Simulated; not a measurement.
## H on Ta(100): change of the work function

Aim: the work function of Ta(100) at several coverages of H (hollow site), and the dipole that each adsorbate carries.

Main program and level: unnamed code; plane-wave DFT, RPBE, built-in PAW, in the first sound run; inputs show where later runs differ.

Report form: the programs' logs are mostly left out.

## Step 1: The starting structure

The cell holds 5 atoms: 5 Ta. Its edges and angles: a = 3.310 Å, b = 3.310 Å, c = 24.620 Å, α = 90.0°, β = 90.0°, γ = 90.0°. Vacuum lies along c.

## Step 2: The clean slab

The bare slab comes first, as the zero from which every change is counted. The two lowest layers are held at bulk places and the upper ones relax. The dipole correction removes the false field that a one-sided slab makes across the periodic vacuum, so each face gets a flat vacuum level of its own.

Input file input.yaml:

```yaml
crystal:
  lattice:
    - [3.31, 0.0, 0.0]
    - [0.0, 3.31, 0.0]
    - [0.0, 0.0, 24.62]
  atoms:
    - { symbol: Ta, position: [0.0, 0.0, 0.3655564582] }
    - { symbol: Ta, position: [0.5, 0.5, 0.4327782291] }
    - { symbol: Ta, position: [0.0, 0.0, 0.5] }
    - { symbol: Ta, position: [0.5, 0.5, 0.5672217709] }
    - { symbol: Ta, position: [0.0, 0.0, 0.6344435418] }
kpoints:
  mp_grid: { grid: [9, 9, 1] }
hamiltonian:
  xc: rpbe
scf:
  occupations: { method: fermi_dirac, width: 0.1 }
  convergence: { dr2_threshold: 1.0e-08 }
efield:
  axis: 3
  dipole_correction: true
  ramp_position: 0.97
  ramp_width: 0.06
relax:
  f_tol: 0.02
  max_steps: 60
  constraints: [{ sites: [0, 1] }]
output:
  write_potential: true
  write_density: true
  volumetric_format: npy
```

Started as:

```console
$ dft run input.yaml --threads 4 --pin off --max-ram 12288MiB --backend cpu --events-out ev --progress --plain --runs-dir out
```

Run time: 12 s. Hardware: 4 threads of Arm Neoverse V2, shared host; peak memory 0.59 GiB; 46 s of CPU time.

Step by step:

```tsv
step	energy less that of the first step (eV)	largest force component (eV/Å)
1	0.0000	1.4372
2	-0.0234	1.6087
3	-0.1230	0.0703
4	-0.1233	0.0064
```

The run keeps the 8 symmetry operations that it works with, so distortions that break them were not tested.

The atoms that moved most (Å):

```tsv
atom	dx	dy	dz	length
Ta5	0.000	0.000	-0.094	0.094
Ta4	0.000	0.000	0.090	0.090
Ta3	0.000	0.000	0.036	0.036
```

This step gave:

* energy at zero smearing: -49720.6552 eV
* work function, upper face: 3.649 eV
* work function, lower face: 3.838 eV
* dipole along the normal: 0.01148 e·Å
* step between the vacuum levels: -0.1896 eV

Running mean over 1.655 Å of the planar mean; the ramp of the sawtooth is left out. Electron's electrostatic potential energy less the Fermi level against z:

```tsv
z (Å)	electron's electrostatic potential energy less the Fermi level (eV)
3.5	3.84
4.0	3.84
4.5	3.83
5.0	3.82
5.5	3.79
6.0	3.71
6.5	3.48
7.0	2.85
7.5	1.10
8.0	-2.72
8.5	-7.34
9.0	-9.86
9.5	-10.3
10.0	-10.2
10.5	-10.1
11.0	-9.98
11.5	-9.89
12.0	-9.97
12.5	-9.95
13.0	-9.74
13.5	-9.83
14.0	-10.5
14.5	-11.6
15.0	-11.8
15.5	-10.5
16.0	-7.59
16.5	-2.93
17.0	0.917
17.5	2.68
18.0	3.30
18.5	3.52
19.0	3.60
19.5	3.63
20.0	3.64
20.5	3.65
21.0	3.65
21.5	3.65
```

The relaxation took 4 steps and lowered the energy by 0.12 eV; the largest force on the free atoms ends at 0.0064 eV/Å.

The work function of the upper face is 3.65 eV.

## Step 3: Adsorbate added, k-mesh 5×5×1, coverage 0.25 ML

System of this step: Ta20H (H/Ta(100)). The cell holds 21 atoms: 20 Ta and 1 H. Cell: a = 6.620 Å, b = 6.620 Å, c = 25.026 Å, α = 90.0°, β = 90.0°, γ = 90.0°. Vacuum lies along c.

The clean slab as it ended is repeated in the plane and the adsorbate is set on one face; the cell's size fixes the coverage, and the k-mesh shrinks with it to keep the sampling density about even. Adsorbate and upper layers relax, since the dipole depends on the height.

Input file input.yaml:

```yaml
crystal:
  lattice:
    - [6.62, 0.0, 0.0]
    - [0.0, 6.62, 0.0]
    - [0.0, 0.0, 25.0264595548]
  atoms:
    - { symbol: Ta, position: [0.0, 0.0, 0.3596193852] }
    - { symbol: Ta, position: [0.25, 0.25, 0.4257493944] }
    - { symbol: Ta, position: [0.0, 0.0, 0.4933308513] }
    - { symbol: Ta, position: [0.25, 0.25, 0.5616201503] }
    - { symbol: Ta, position: [0.0, 0.0, 0.62040176] }
    - { symbol: Ta, position: [0.0, 0.5, 0.3596193852] }
    - { symbol: Ta, position: [0.25, 0.75, 0.4257493944] }
    - { symbol: Ta, position: [0.0, 0.5, 0.4933308513] }
    - { symbol: Ta, position: [0.25, 0.75, 0.5616201503] }
    - { symbol: Ta, position: [0.0, 0.5, 0.62040176] }
    - { symbol: Ta, position: [0.5, 0.0, 0.3596193852] }
    - { symbol: Ta, position: [0.75, 0.25, 0.4257493944] }
    - { symbol: Ta, position: [0.5, 0.0, 0.4933308513] }
    - { symbol: Ta, position: [0.75, 0.25, 0.5616201503] }
    - { symbol: Ta, position: [0.5, 0.0, 0.62040176] }
    - { symbol: Ta, position: [0.5, 0.5, 0.3596193852] }
    - { symbol: Ta, position: [0.75, 0.75, 0.4257493944] }
    - { symbol: Ta, position: [0.5, 0.5, 0.4933308513] }
    - { symbol: Ta, position: [0.75, 0.75, 0.5616201503] }
    - { symbol: Ta, position: [0.5, 0.5, 0.62040176] }
    - { symbol: H, position: [0.25, 0.25, 0.6403806148] }
kpoints:
  mp_grid: { grid: [5, 5, 1] }
hamiltonian:
  xc: rpbe
scf:
  occupations: { method: fermi_dirac, width: 0.1 }
  convergence: { dr2_threshold: 1.0e-08 }
efield:
  axis: 3
  dipole_correction: true
  ramp_position: 0.97
  ramp_width: 0.06
relax:
  f_tol: 0.02
  max_steps: 60
  constraints: [{ sites: [0, 1, 5, 6, 10, 11, 15, 16] }]
output:
  bader: true
  dos: { projected: true, e_range: [-8, 4] }
  write_potential: true
  write_density: true
  volumetric_format: npy
  elf: true
```

The job ended after 2.6 min (4 threads; peak memory 3.7 GiB; 10 min of CPU time).

The steps of the relaxation:

```tsv
step	energy less that of the first step (eV)	largest force component (eV/Å)
1	0.0000	0.1169
2	0.0049	0.2496
3	-0.0197	0.0149
```

Relaxation step 2 was tried and not accepted.

Forces are held to the 8 operations that the run works with; a distortion that breaks them can't arise in this run.

The atoms that moved most (Å):

```tsv
atom	dx	dy	dz	length
H21	0.000	0.000	0.046	0.046
Ta19	0.000	0.000	-0.045	0.045
Ta20	0.031	0.031	-0.002	0.044
Ta15	0.031	-0.031	-0.002	0.044
Ta10	-0.031	0.031	-0.002	0.044
Ta5	-0.031	-0.031	-0.002	0.044
Ta4	0.000	0.000	0.035	0.035
Ta3	0.008	0.008	-0.009	0.015
```

Final coordinates:

```
Ta H
1.0
     6.62000    0.00000    0.00000
     0.00000    6.62000    0.00000
     0.00000    0.00000   25.02646
Ta H
20 1
Direct
  0.00000 0.00000 0.35962
  0.25000 0.25000 0.42575
  0.00124 0.00124 0.49297
  0.25000 0.25000 0.56300
  0.99526 0.99526 0.62031
  0.00000 0.50000 0.35962
  0.25000 0.75000 0.42575
  0.00124 0.49876 0.49297
  0.25000 0.75000 0.56176
  0.99526 0.50474 0.62031
  0.50000 0.00000 0.35962
  0.75000 0.25000 0.42575
  0.49876 0.00124 0.49297
  0.75000 0.25000 0.56176
  0.50474 0.99526 0.62031
  0.50000 0.50000 0.35962
  0.75000 0.75000 0.42575
  0.49876 0.49876 0.49297
  0.75000 0.75000 0.55983
  0.50474 0.50474 0.62031
  0.25000 0.25000 0.64223
```

Numbers from this step:

| Property | Result |
| --- | --- |
| energy at zero smearing | -198898.9469 eV |
| work function, upper face | 3.626 eV |
| work function, lower face | 3.834 eV |
| dipole along the normal | 0.05033 e·Å |
| step between the vacuum levels | -0.2078 eV |

Running mean over 1.655 Å of the planar mean; the ramp of the sawtooth is left out. Electron's electrostatic potential energy less the Fermi level against z:

```tsv
z (Å)	electron's electrostatic potential energy less the Fermi level (eV)
4	3.83
5	3.82
6	3.70
7	2.84
8	-2.73
9	-9.86
10	-10.2
11	-10.0
12	-10.0
13	-9.69
14	-10.5
15	-11.9
16	-7.92
17	0.745
18	3.26
19	3.58
20	3.62
21	3.62
```

The density of states has structure finer than the step of the table below, so its rows give means over 0.5 eV, whole bins alone (the curve runs from -8 to 1.89 eV). Peaks (eV: height): -2.80: 52.2, -1.68: 49.3, -1.44: 61.0, -1.32: 53.3, -1.26: 58.7, 0.36: 49.9, 1.56: 49.0.

Table of density of states by energy, zero at the Fermi level; means over each step:

energy (eV), density of states (states/eV a cell) and a bar:
```
     -7.5        1.1 
     -7.0        2.3 #
     -6.5        2.5 #
     -6.0        1.8 #
     -5.5        3.5 ##
     -5.0        3.1 ##
     -4.5        7.3 ######
     -4.0       13.9 ############
     -3.5       18.2 ################
     -3.0       22.2 ####################
     -2.5       17.3 ###############
     -2.0       12.0 ##########
     -1.5       33.3 ##############################
     -1.0       32.0 #############################
     -0.5       25.5 #######################
      0.0       19.1 #################
      0.5       32.5 #############################
      1.0       20.4 ##################
      1.5       18.8 #################
```

Projected DOS per atom over height of the atomic layer and energy from the Fermi level. Layers: Ta4 Ta4 Ta4 Ta4 Ta4 H from below.

Ten even steps from '0' (0.00 states/eV) to '9' (2.41 states/eV), each cell a mean:
```
614150
411140
822280
933380
432230
644450
757570
666760
332330
242320
443440
343440
223320
112210
011100
000000
000001
000000
000002
000002
000000
000000
```
Columns: height of the atomic layer (Å) from 9 to 16.1 (not evenly spaced); rows upwards: energy from the Fermi level (eV) from -7.96 to 1.84.

Valence density in the ca plane at fractional y = 0.250, with atoms of Ta and H within 0.2 Å of it. It is the smooth field of the valence electrons, not physical close to the nuclei.

Ten steps, logarithmic in the rise over the least value, from '0' (0.0 e/Å³) to '9' (4.2 e/Å³), each cell a mean:
```
12334444444443344444443221000000000000000000
12333445554443445555443221000000000000000000
12233478986433458987533221000000000000000000
12233589997433479998533211000000000000000000
12233589998433479999633211000000000000000000
12233589997433469998533211000000000000000000
12233457765443456775433221000000000000000000
12334444444443444444443221000000000000000000
12334443344443333344443221000000000000000000
12334444444443344444443221000000000000000000
12333445554443445555443321000000000000000000
12233478986433458987544432100000000000000000
12233589997433479999656642100000000000000000
12233589998433479999656753100000000000000000
12233589997433469998545542100000000000000000
12233457765443446776444331100000000000000000
12334444444443444444443321000000000000000000
12334443344443333344443221000000000000000000
```
Columns run along c (16.0 Å, from fractional 0.31 to 0.95 of the cell), rows up along a (6.6 Å). Atoms in or near the plane, at fractional coordinates: Ta at (0.43, 0.25), Ta at (0.56, 0.25), Ta at (0.43, 0.75), Ta at (0.56, 0.75), H at (0.64, 0.25).

Electrostatic potential energy in the ca plane at fractional y = 0.250, with atoms of Ta and H within 0.2 Å of it. With pseudopotentials it is smooth inside the atoms' cores, unlike the true potential.

Ten even steps from '0' (-53 eV) to '9' (8 eV), each cell a mean:
```
99999999999999999999999999999999999999999999
99999987678999987678999999999999999999999999
99999853246899874235899999999999999999999999
99999730004899851003799999999999999999999999
99999720004899850002699999999999999999999999
99999741025899862014799999999999999999999999
99999875567999986557899999999999999999999999
99999998889999998889999999999999999999999999
99999999999999999999999999999999999999999999
99999999999999999999999999999999999999999999
99999987678999987678999999999999999999999999
99999853246899974235799999999999999999999999
99999730004899851002686589999999999999999999
99999720004899850002685279999999999999999999
99999741025899862014788799999999999999999999
99999875567999986557899999999999999999999999
99999998889999998888999999999999999999999999
99999999999999999999999999999999999999999999
```
Columns run along c (16.0 Å, from fractional 0.31 to 0.95 of the cell; values clipped at the 3rd and 97th percentile), rows up along a (6.6 Å). Atoms in or near the plane, at fractional coordinates: Ta at (0.43, 0.25), Ta at (0.56, 0.25), Ta at (0.43, 0.75), Ta at (0.56, 0.75), H at (0.64, 0.25).

ELF in the ca plane at fractional y = 0.250, with atoms of Ta and H within 0.2 Å of it. It is the smooth field of the valence electrons, not physical close to the nuclei.

Values in units of 1e-1, 10 rows by 16 columns, each cell a mean:
```
3.3 5.2 3.3 3.1 4.8 4.0 2.4 5.0 3.8 2.4 1.0 0.3 0.0 0.0 0.0 0.0
5.0 4.2 4.7 4.9 3.9 3.5 5.8 3.4 5.1 3.9 1.5 0.3 0.1 0.0 0.0 0.0
5.6 3.3 4.8 4.8 2.9 3.8 4.3 3.3 5.0 4.4 1.7 0.4 0.1 0.0 0.0 0.0
4.5 4.7 3.8 4.0 4.4 3.3 4.7 3.6 4.9 3.5 1.3 0.3 0.1 0.0 0.0 0.0
2.9 5.1 4.0 3.9 4.7 4.4 3.1 5.5 3.3 2.0 0.9 0.2 0.0 0.0 0.0 0.0
3.3 5.2 3.3 3.1 4.8 4.0 2.4 4.7 3.3 1.6 0.5 0.2 0.0 0.0 0.0 0.0
5.0 4.2 4.7 4.9 4.0 3.4 5.8 3.5 8.0 4.4 0.5 0.1 0.0 0.0 0.0 0.0
5.6 3.3 4.8 4.8 3.1 3.6 4.3 4.1 9.7 6.3 0.6 0.1 0.0 0.0 0.0 0.0
4.5 4.7 3.8 4.0 4.5 3.3 4.7 3.5 6.5 3.3 0.5 0.1 0.0 0.0 0.0 0.0
2.9 5.1 4.0 3.9 4.7 4.4 3.1 5.3 2.9 1.5 0.6 0.2 0.0 0.0 0.0 0.0
```
Columns run along c (16.0 Å, from fractional 0.31 to 0.95 of the cell), rows up along a (6.6 Å). Atoms in or near the plane, at fractional coordinates: Ta at (0.43, 0.25), Ta at (0.56, 0.25), Ta at (0.43, 0.75), Ta at (0.56, 0.75), H at (0.64, 0.25).

The relaxation took 3 steps and lowered the energy by 0.020 eV; the largest force on the free atoms ends at 0.015 eV/Å.

By hand: a sheet of dipoles makes a step −p/(ε₀A) in the electron's potential. With e/ε₀ = 180.95 V·Å, p = 0.05033 e·Å and A = 43.82 Å², that is −180.95 × (0.05033) / 43.82 = -0.208 eV, and the two vacuum levels of the run differ by -0.208 eV.

The covered face has 3.63 eV, -0.02 eV against the clean one; the bare back face has moved by -0.00 eV, a measure of how thin the slab is.

## Step 4: Adsorbate added, k-mesh 5×5×1, coverage 0.5 ML

System of this step: Ta10H (H/Ta(100)). The cell holds 22 atoms: 20 Ta and 2 H. Its edges and angles: a = 6.620 Å, b = 6.620 Å, c = 25.026 Å, α = 90.0°, β = 90.0°, γ = 90.0°. Vacuum lies along c.

Another coverage, to see how the dipoles act on each other as their distance changes.

Changes to input.yaml since step 3:

```diff
@@ -27,2 +27,3 @@
     - { symbol: H, position: [0.25, 0.25, 0.6403806148] }
+    - { symbol: H, position: [0.75, 0.75, 0.6403806148] }
 kpoints:
@@ -49,2 +50 @@
   volumetric_format: npy
-  elf: true
```

It took 2.6 min on 4 threads; peak memory 3.7 GiB; 10 min of CPU time.

Relaxation path:

```tsv
step	energy less that of the first step (eV)	largest force component (eV/Å)
1	0.0000	0.1680
2	0.0161	0.3674
3	-0.0046	0.0054
```

Relaxation step 2 was tried and not accepted.

Forces are held to the 16 operations that the run works with; a distortion that breaks them can't arise in this run.

The atoms that moved most (Å):

```tsv
atom	dx	dy	dz	length
Ta3	0.000	0.000	-0.013	0.013
Ta8	0.000	0.000	-0.013	0.013
Ta13	0.000	0.000	-0.013	0.013
Ta18	0.000	0.000	-0.013	0.013
Ta19	0.000	0.000	-0.009	0.009
Ta4	0.000	0.000	-0.009	0.009
Ta10	0.000	0.000	-0.007	0.007
Ta15	0.000	0.000	-0.007	0.007
```

The relaxed structure:

```
Ta H
1.0
     6.62000    0.00000    0.00000
     0.00000    6.62000    0.00000
     0.00000    0.00000   25.02646
Ta H
20 2
Cartesian
  0.0000 0.0000 9.0000
  1.6550 1.6550 10.6550
  0.0000 0.0000 12.3336
  1.6550 1.6550 14.0463
  0.0000 0.0000 15.5195
  0.0000 3.3100 9.0000
  1.6550 4.9650 10.6550
  0.0000 3.3100 12.3336
  1.6550 4.9650 14.0606
  0.0000 3.3100 15.5195
  3.3100 0.0000 9.0000
  4.9650 1.6550 10.6550
  3.3100 0.0000 12.3336
  4.9650 1.6550 14.0606
  3.3100 0.0000 15.5195
  3.3100 3.3100 9.0000
  4.9650 4.9650 10.6550
  3.3100 3.3100 12.3336
  4.9650 4.9650 14.0463
  3.3100 3.3100 15.5195
  1.6550 1.6550 16.0263
  4.9650 4.9650 16.0263
```

Numbers from this step:

| Property | Result |
| --- | --- |
| energy at zero smearing | -198915.2110 eV |
| work function, upper face | 3.617 eV |
| work function, lower face | 3.833 eV |
| dipole along the normal | 0.05226 e·Å |
| step between the vacuum levels | -0.2158 eV |

The density of states has structure finer than the step of the table below, so its rows give means over 0.25 eV, whole bins alone (the curve runs from -8 to 1.89 eV). Peaks (eV: height): -1.440: 47.4, -1.380: 53.9, -1.290: 58.0, -1.110: 49.6, 0.120: 60.7, 0.300: 50.7, 0.420: 44.2.

Density of states against energy, zero at the Fermi level; means over each step:

energy (eV), density of states (states/eV a cell) and a bar:
```
    -7.75        1.5 
    -7.50        1.6 
    -7.25        2.8 #
    -7.00        2.1 #
    -6.75        3.4 ##
    -6.50        5.5 ###
    -6.25        2.5 #
    -6.00        3.9 ##
    -5.75        1.1 
    -5.50        3.5 ##
    -5.25        4.2 ##
    -5.00        3.9 ##
    -4.75        6.0 ###
    -4.50        5.2 ###
    -4.25        9.4 ######
    -4.00       11.6 #######
    -3.75       14.2 #########
    -3.50       17.1 ###########
    -3.25       19.7 #############
    -3.00       20.7 ##############
    -2.75       18.2 ############
    -2.50       14.7 ##########
    -2.25       12.6 ########
    -2.00       13.7 #########
    -1.75       22.2 ###############
    -1.50       29.9 ####################
    -1.25       43.5 ##############################
    -1.00       25.9 ##################
    -0.75       26.2 ##################
    -0.50       27.3 ###################
    -0.25       20.1 #############
     0.00       16.0 ###########
     0.25       28.4 ###################
     0.50       32.5 ######################
     0.75       24.2 ################
     1.00       18.7 ############
     1.25       12.0 ########
     1.50       19.6 #############
     1.75       24.0 ################
```

Projected DOS per atom over height of the atomic layer and energy from the Fermi level. Layers: Ta4 Ta4 Ta4 Ta4 Ta4 H2 from below.

Values in states/eV, 22 rows by 6 columns, each cell a mean:
```
1.61 0.47 1.05 0.44 1.28 0.02
1.05 0.38 0.41 0.29 0.78 0.03
2.12 0.68 0.69 0.57 1.84 0.05
2.35 0.94 0.94 0.78 2.41 0.03
1.07 0.70 0.58 0.60 0.88 0.04
1.61 1.11 1.14 1.01 1.37 0.06
1.64 1.29 1.62 1.19 1.48 0.05
1.61 1.55 1.63 1.80 1.55 0.06
0.98 0.97 0.75 0.89 0.85 0.05
0.55 0.91 0.59 0.77 0.60 0.03
1.02 1.15 0.86 0.97 0.96 0.03
0.92 0.95 0.89 0.97 0.96 0.07
0.56 0.73 0.93 0.91 0.69 0.05
0.32 0.49 0.64 0.55 0.35 0.05
0.23 0.35 0.37 0.42 0.22 0.07
0.19 0.17 0.18 0.25 0.13 0.12
0.12 0.19 0.19 0.14 0.07 0.12
0.09 0.17 0.14 0.14 0.11 0.52
0.06 0.11 0.09 0.15 0.18 0.49
0.04 0.08 0.06 0.11 0.15 0.35
0.01 0.02 0.06 0.16 0.18 0.29
0.01 0.02 0.04 0.09 0.10 0.13
```
Columns: height of the atomic layer (Å) from 9 to 16.0 (not evenly spaced); rows upwards: energy from the Fermi level (eV) from -7.96 to 1.84.

The relaxation took 3 steps and lowered the energy by 0.0046 eV; the largest force on the free atoms ends at 0.0054 eV/Å.

The covered face has 3.62 eV, -0.03 eV against the clean one; the bare back face has moved by -0.01 eV, a measure of how thin the slab is.

## Step 5: Adsorbate added, k-mesh 9×9×1, coverage 1 ML

System of this step: Ta5H (H/Ta(100)). The cell holds 6 atoms: 5 Ta and 1 H. Cell: a = 3.310 Å, b = 3.310 Å, c = 25.026 Å, α = 90.0°, β = 90.0°, γ = 90.0°. Vacuum lies along c.

input.yaml, the sections that differ from step 4:

```yaml
crystal:
  lattice:
    - [3.31, 0.0, 0.0]
    - [0.0, 3.31, 0.0]
    - [0.0, 0.0, 25.0264595548]
  atoms:
    - { symbol: Ta, position: [0.0, 0.0, 0.3596193852] }
    - { symbol: Ta, position: [0.5, 0.5, 0.4257493944] }
    - { symbol: Ta, position: [0.0, 0.0, 0.4933308513] }
    - { symbol: Ta, position: [0.5, 0.5, 0.5616201503] }
    - { symbol: Ta, position: [0.0, 0.0, 0.62040176] }
    - { symbol: H, position: [0.5, 0.5, 0.6403806148] }
kpoints:
  mp_grid: { grid: [9, 9, 1] }
relax:
  f_tol: 0.02
  max_steps: 60
  constraints: [{ sites: [0, 1] }]
output:
  bader: true
  write_potential: true
  write_density: true
  volumetric_format: npy
# hamiltonian, scf, efield: as in step 4
```

It took 24 s on 4 threads; peak memory 0.59 GiB; 94 s of CPU time.

Step by step:

```tsv
step	energy less that of the first step (eV)	largest force component (eV/Å)
1	0.0000	0.1971
2	0.0062	0.3798
3	-0.0027	0.0037
```

Relaxation step 2 was tried and not accepted.

The run keeps the 8 symmetry operations that it works with, so distortions that break them were not tested.

The atoms that moved most (Å):

```tsv
atom	dx	dy	dz	length
Ta3	0.000	0.000	-0.020	0.020
H6	0.000	0.000	0.014	0.014
Ta5	0.000	0.000	0.006	0.006
```

The relaxed structure:

```xyz
6
Lattice="3.3100 0.0000 0.0000 0.0000 3.3100 0.0000 0.0000 0.0000 25.0265" Properties=species:S:1:pos:R:3
Ta    0.0000    0.0000    9.0000
Ta    1.6550    1.6550   10.6550
Ta    0.0000    0.0000   12.3267
Ta    1.6550    1.6550   14.0553
Ta    0.0000    0.0000   15.5323
H     1.6550    1.6550   16.0403
```

Running mean over 1.655 Å of the planar mean; the ramp of the sawtooth is left out. Table of electron's electrostatic potential energy less the Fermi level by z:

```tsv
z (Å)	electron's electrostatic potential energy less the Fermi level (eV)
3.5	3.83
4.0	3.83
4.5	3.82
5.0	3.81
5.5	3.78
6.0	3.70
6.5	3.46
7.0	2.83
7.5	1.09
8.0	-2.74
8.5	-7.36
9.0	-9.87
9.5	-10.3
10.0	-10.2
10.5	-10.1
11.0	-10.1
11.5	-10.0
12.0	-10.1
12.5	-9.93
13.0	-9.64
13.5	-9.78
14.0	-10.5
14.5	-11.7
15.0	-12.2
15.5	-11.7
16.0	-9.09
16.5	-4.35
17.0	0.181
17.5	2.38
18.0	3.11
18.5	3.37
19.0	3.46
19.5	3.50
20.0	3.51
20.5	3.52
21.0	3.52
21.5	3.52
```

The relaxation took 3 steps and lowered the energy by 0.0027 eV; the largest force on the free atoms ends at 0.0037 eV/Å.

The covered face has 3.52 eV, -0.13 eV against the clean one; the bare back face has moved by -0.01 eV, a measure of how thin the slab is.

(Continued in part 2 of 2.)

[Logs are printed without paths, hosts, clocks, repeated set-up lines and the standing remarks that a program may print on its own settings, such as how far it seeks lower states.]

[Hosts, paths, dates, database ids (printed as entryN), source tags and the programs' standing remarks are cut or masked in the printed files.]

[Maps of the electrostatic potential energy from the program leave out the sawtooth potential of an applied field or a dipole correction, so their vacuum need not be flat; planar profiles and work functions include it.]

[The density of states shown here was stored with 400 of the rows of the run's finer table, so its peaks can read low, often by over a quarter, or be missed, and its means over a window can be off by a tenth or more.]
